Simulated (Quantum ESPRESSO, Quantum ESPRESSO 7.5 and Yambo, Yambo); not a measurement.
# Excitons of HfS2 (1T monolayer) on ever denser meshes

How far does the k mesh set the exciton binding of HfS2 (1T monolayer)?

Calculated with Quantum ESPRESSO 7.5 and Yambo 5.3.0; PBE and many-body steps on it, plane waves.

## (1) The starting structure

The cell holds 3 atoms: 1 Hf and 2 S. Its edges and angles: a = 3.654 Å, b = 3.654 Å, c = 16.000 Å, α = 90.0°, β = 90.0°, γ = 120.0°. Vacuum lies along c.

The structure was relaxed with PBE. The runs that relaxed it are not among those shown. Spin-orbit coupling is left out unless a step names it.

## (2) Empty states on the mesh, 6×6×1 mesh, 98 bands

This step: Quantum ESPRESSO 7.5; DFT, PBE, plane waves, norm-conserving pseudopotentials.

The sums over transitions need many empty states on a uniform mesh; this step solves for them.

pw.in reads:

```
&control
  calculation = 'nscf'
  prefix = 'x'
  outdir = 'o'
  pseudo_dir = 'pseudo'
/
&system
  ibrav = 0
  nat = 3
  ntyp = 2
  ecutwfc = 50.0
  nbnd = 98
  force_symmorphic = .true.
/
&electrons
  conv_thr = 1e-9
  electron_maxstep = 80
  diago_full_acc = .true.
  diago_thr_init = 5e-6
/
ATOMIC_SPECIES
  Hf 178.49 Hf.upf
  S 32.06 S.upf
CELL_PARAMETERS angstrom
  3.6538054901 -0.0000000000 0.0000000000
  -1.8269027450 3.1642883749 0.0000000000
  0.0000000000 0.0000000000 16.0000000000
ATOMIC_POSITIONS crystal
  Hf 0.0000000000 0.0000000000 0.5000000000
  S 0.3333333333 0.6666666667 0.5901837155
  S 0.6666666667 0.3333333333 0.4098162845
K_POINTS automatic
  6 6 1 0 0 0
```

The run is started by

```bash
> OMP_NUM_THREADS=1 mpirun -n 8 pw.x -nk 4 -in pw.in > pw.out
```

Output:

```text
Program PWSCF v.7.5 starts

     This program is part of the open-source Quantum ESPRESSO suite
     for quantum simulation of materials; please cite
         "P. Giannozzi et al., J. Phys.:Condens. Matter 21 395502 (2009);
         "P. Giannozzi et al., J. Phys.:Condens. Matter 29 465901 (2017);
         "P. Giannozzi et al., J. Chem. Phys. 152 154105 (2020);
     in publications or presentations arising from this work. More details at

     Atomic positions and unit cell read from directory:
     o/x.save/

     Message from routine setup:
[...]
32.4577  33.3245

          k = 0.0000 0.3849 0.0000 (  7434 PWs)   bands (ev):

[...]
29.1868  29.5625  30.1090  30.4147  30.4552  30.5482  30.9161  31.1458
    31.5246  31.7822  31.8222  31.9076  32.3907  32.5409  32.8383  33.1236
    33.3602  33.5171

          k = 0.0000-0.5774 0.0000 (  7462 PWs)   bands (ev):

     [... further k-points ...]

     highest occupied, lowest unoccupied level (ev):    -1.5117   -0.1655

     XML data file, pseudopotentials, collected wavefunctions

=------------------------------------------------------------------------------=
   JOB DONE.
=------------------------------------------------------------------------------=
```

It took 12 s on 8 MPI ranks of AMD EPYC 7R43, shared host; peak memory 0.72 GiB; 90 s of CPU time.

Numbers from this step:

* gap: 1.346 eV
* k of the valence top: 0, 0, 0
* k of the conduction bottom: 0, -0.5, 0
* least direct gap: 2.103 eV
* k points computed: 7
* lowest point of the top converged band, above the valence top: 33.53 eV

On this mesh the gap is 1.346 eV.

The density comes from a self-consistent run that is not shown.

## (3) Conversion and set-up

This step: Yambo 5.3.0; conversion and set-up on PBE, plane waves, norm-conserving pseudopotentials.

The states are converted to the many-body program's format and the q mesh is built.

The run is started by

```bash
> (cd o/x.save; p2y > p2y.log; mv SAVE ../..); yambo > setup.log
```

Output:

```text
 Yambo, version 5.3.0

 [02] CORE Variables Setup
 =========================

  [02.01] Unit cells
  ==================

  Cell kind             :  HCP
  Atoms in the cell     :  Hf  S
  number of Hf atoms    :  1
  number of S  atoms    :  2

  List of atomic masses
  Mass of Hf    :  178.4900
  Mass of S     :  32.06000

  List of atomic coordinates    : [cc]
  Hf1       :   0.00000   0.00000  15.11781  order 1
  S1       : -0.28224E-09   3.9864       17.845      order 2
  S2       :   3.45235   1.99321  12.39105  order 3

[...]
BZ  Q-points                                      :   36

 K/Q-points units:
 rlu = crystal or reduced units; cc = cartesian coordinates; iku = interal k-units

 Q [1]          [rlu]:  0.000000  0.000000  0.000000
 Q [2]          [rlu]: -0.14151E-18  0.16667       0.0000
 Q [3]          [rlu]: -0.28301E-18  0.33333       0.0000
 Q [4]          [rlu]:  0.42452E-18 -0.50000       0.0000
 Q [5]          [rlu]:  0.166667  0.166667  0.000000
 Q [6]          [rlu]:  0.166667  0.333333  0.000000
 Q [7]          [rlu]:  0.333333  0.333333  0.000000

  [03.01] X indexes
  =================

   [03.01.01] Sigma indexes
   ========================

 [06] Game Over & Game summary
```

Hardware: 1 MPI rank.

## (4) Screening and self-energy, 6×6×1 mesh, 98 bands, screening to 108.8 eV

Now the one-shot GW correction: screening in the RPA, then the self-energy of the levels asked for.

This step: G0W0 on PBE, plane waves, norm-conserving pseudopotentials.

gw1.in reads:

```
HF_and_locXC
gw0
dyson
ppa
em1d
rim_cut
rim_w
RandQpts= 3000000
RandGvec= 100 RL
CUTGeo= "slab z"
RandGvecW= 9 RL
EXXRLvcs= 50 Ry
VXCRLvcs= 200 Ry
Chimod= "HARTREE"
% BndsRnXp
 1 | 98 |
%
NGsBlkXp= 8 Ry
% LongDrXp
 1 | 1 | 0 |
%
% GbndRnge
 1 | 98 |
%
DysSolver= "n"
ExtendOut
PPAPntXp= 27.21138 eV
% QPkrange
 1 | 1 | 11 | 14 |
 4 | 4 | 11 | 14 |
%
```

The run is started by

```bash
> OMP_NUM_THREADS=2 mpirun -n 4 yambo -F gw1.in -J gw1 -C gw1 > gw1.log
```

Output:

```text
 Yambo, version 5.3.0

 [02] CORE Variables Setup
 =========================

  [... cell, symmetries and grids as in the set-up ...]

  [02.05] Energies & Occupations
  ==============================

  [X] === General ===
  [X] Electronic Temperature                        :  0.000000  0.000000 [eV K]
  [X] Bosonic    Temperature                        :  0.000000  0.000000 [eV K]
  [X] Finite Temperature mode                       : no
  [X] El. density                                   :  0.12974E+24 [cm-3]
[...]
QP @ state[ 1 ] b range                          :  11  14
  QP @ state[ 2 ] K range                          :   4   4
  QP @ state[ 2 ] b range                          :  11  14
  GF energies kind                                 : Perdew, Burke & Ernzerhof(X)+Perdew, Burke & Ernzerhof(C)
  GF WF`s kind                                     : Perdew, Burke & Ernzerhof(X)+Perdew, Burke & Ernzerhof(C)
  Xs energies kind                                 : Perdew, Burke & Ernzerhof(X)+Perdew, Burke & Ernzerhof(C)
  Xs WF`s kind                                     : Perdew, Burke & Ernzerhof(X)+Perdew, Burke & Ernzerhof(C)

 [14] Game Over & Game summary
```

This step gave:

```
G0W0 gap on the points computed              : 2.996 eV
starting gap on the mesh                     : 1.346 eV
k of the valence top                         : 0, 0, 0
k of the conduction bottom                   : 0, -0.5, 0
least direct G0W0 gap on the computed points : 4.009 eV
```

The gap on the mesh goes from 1.35 eV to 3.00 eV, a correction of +1.65 eV.

The gap opens by 1.650 eV; the next steps shift the empty bands rigidly by 1.907 eV, the correction at the start's least direct gap. The exciton steps add spin-orbit coupling, which this shift does not hold.

## (5) Empty states on the mesh, 6×6×1 mesh, 68 bands

This step: Quantum ESPRESSO 7.5; DFT, PBE with spin-orbit coupling, plane waves, norm-conserving pseudopotentials.

pw.in, as its differences from that of step 2:

```diff
@@ -11,4 +11,6 @@
   ecutwfc = 50.0
-  nbnd = 98
+  nbnd = 68
   force_symmorphic = .true.
+  noncolin = .true.
+  lspinorb = .true.
 /
```

The run is started by

```bash
> OMP_NUM_THREADS=1 mpirun -n 8 pw.x -nk 4 -in pw.in > pw.out
```

Output:

```text
[banner, memory and clock lines left out]
Program PWSCF v.7.5 starts

     Atomic positions and unit cell read from directory:
     o/x.save/

     Message from routine setup:
     using ibrav=0 with symmetry is DISCOURAGED, use correct ibrav instead

     bravais-lattice index     =            0
     lattice parameter (alat)  =       6.9047  a.u.
     unit-cell volume          =    1248.3549 (a.u.)^3
     number of atoms/cell      =            3
     number of atomic types    =            2
     number of electrons       =        24.00
[...]
13.0658  13.0658  14.8385  14.8388

          k = 0.0000 0.1925 0.0000 (  7451 PWs)   bands (ev):

[...]
13.8385  13.8385  14.4468  14.4469

          k = 0.0000 0.3849 0.0000 (  7434 PWs)   bands (ev):

[...]
9.5234   9.5234   9.8195   9.8195   9.9977   9.9977  10.3883  10.3883
    11.0600  11.0600  11.6565  11.6565  11.8942  11.8942  12.0101  12.0101
    12.1714  12.1714  13.2316  13.2319

          k = 0.0000-0.5774 0.0000 (  7462 PWs)   bands (ev):

     [... further k-points ...]

     highest occupied, lowest unoccupied level (ev):    -1.4427   -0.1605

     XML data file, pseudopotentials, collected wavefunctions
```

The job ended after 14 s (8 MPI ranks; peak memory 0.91 GiB).

This step gave:

```yaml
gap: 1.282 eV
k_of_the_valence_top: 0, 0, 0
k_of_the_conduction_bottom: 0, -0.5, 0
least_direct_gap: 2.011 eV
k_points_computed: 7
lowest_point_of_the_top_converged_band_above_the_valence_top: 13.48 eV
```

On this mesh the gap is 1.282 eV.

The density comes from a self-consistent run that is not shown, made with spin-orbit coupling and fully relativistic files.

## (6) Conversion and set-up

This step: Yambo 5.3.0; conversion and set-up on PBE with spin-orbit coupling, plane waves, norm-conserving pseudopotentials.

The run is started by

```bash
> (cd o/x.save; p2y > p2y.log; mv SAVE ../..); yambo > setup.log
```

Output:

```text
 Yambo, version 5.3.0

 [02] CORE Variables Setup
 =========================

  [02.01] Unit cells
  ==================

  Cell kind             :  HCP
  Atoms in the cell     :  Hf  S
  number of Hf atoms    :  1
  number of S  atoms    :  2

  List of atomic masses
  Mass of Hf    :  178.4900
  Mass of S     :  32.06000

  List of atomic coordinates    : [cc]
  Hf1       :   0.00000   0.00000  15.11781  order 1
  S1       : -0.28224E-09   3.9864       17.845      order 2
  S2       :   3.45235   1.99321  12.39105  order 3

[...]
BZ  Q-points                                      :   36

 K/Q-points units:
 rlu = crystal or reduced units; cc = cartesian coordinates; iku = interal k-units

 Q [1]          [rlu]:  0.000000  0.000000  0.000000
 Q [2]          [rlu]: -0.14151E-18  0.16667       0.0000
 Q [3]          [rlu]: -0.28301E-18  0.33333       0.0000
 Q [4]          [rlu]:  0.42452E-18 -0.50000       0.0000
 Q [5]          [rlu]:  0.166667  0.166667  0.000000
 Q [6]          [rlu]:  0.166667  0.333333  0.000000
 Q [7]          [rlu]:  0.333333  0.333333  0.000000

  [03.01] X indexes
  =================

   [03.01.01] Sigma indexes
   ========================

 [06] Game Over & Game summary
```

(Part 1 of 4 ends here.)

[Paths, hosts, dates, memory and timing lines, banners, echoed tables and standing remarks are left out of the program output.]

[Logs are printed without paths, hosts, clocks, repeated set-up lines and the standing remarks that a program may print on its own settings, such as how far it seeks lower states.]

[Runs of the session that timed out or met a known fault of the program may be left out.]

[Hosts, paths, dates, database ids (printed as entryN), source tags and the programs' standing remarks are cut or masked in the printed files.]
